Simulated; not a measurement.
The compound is MoCl2 (1T sheet).

The cell holds 3 atoms: 1 Mo and 2 Cl. Cell: a = 3.178 Å, b = 3.178 Å, c = 30.112 Å, α = 90.0°, β = 90.0°, γ = 120.0°. Vacuum lies along c.

```xyz
3
Lattice="0.0000 2.2475 2.2475 2.2475 -2.2475 0.0000 17.3850 17.3850 -17.3850" Properties=species:S:1:pos:R:3
Mo    5.5298    5.5298   -5.5298
Cl    8.0012    5.7537   -5.7537
Cl    5.3059    5.3059   -3.0585
```

The structure was relaxed with PBE. The structure was generated from a model, not taken from a measurement. The runs that relaxed it are not among those shown. The program's search for lower electronic states was switched off, so nothing shows that the state found is the lowest. PAW set soft_2, made with PBE.

A constrained-RPA run (non-magnetic PBE; Mo d, bands v2 to c3, 6×6×1 mesh, medium accuracy) builds 5 functions on bands 5.3 eV wide, with 4.0 electrons in the window. The bare on-site interaction is 11.3 eV and the bare J 0.38 eV.

Estimate U, U′ and J.

On the Mo d shell, U = 4.00 eV (35 % of the bare value), U′ = 3.41 eV, J = 0.28 eV.

The parent state is non-magnetic and the interaction static (zero frequency); U depends on the window and the orbitals, so it belongs to this model alone.

Run time: 51 s on 8 threads of Arm Neoverse V2, shared host (SCF and constrained RPA, PBE, MoCl2, 3 atoms, k-mesh 12×12×1, cutoff 420 eV, screening k-mesh 6×6×1).

[Paths, hosts, dates, memory and timing lines, banners, echoed tables and standing remarks are left out of the program output.]

[Logs are printed without paths, hosts, clocks, repeated set-up lines and the standing remarks that a program may print on its own settings, such as how far it seeks lower states.]

[Runs of the session that timed out or met a known fault of the program may be left out.]

[Hosts, paths, dates, database ids (printed as entryN), source tags and the programs' standing remarks are cut or masked in the printed files.]
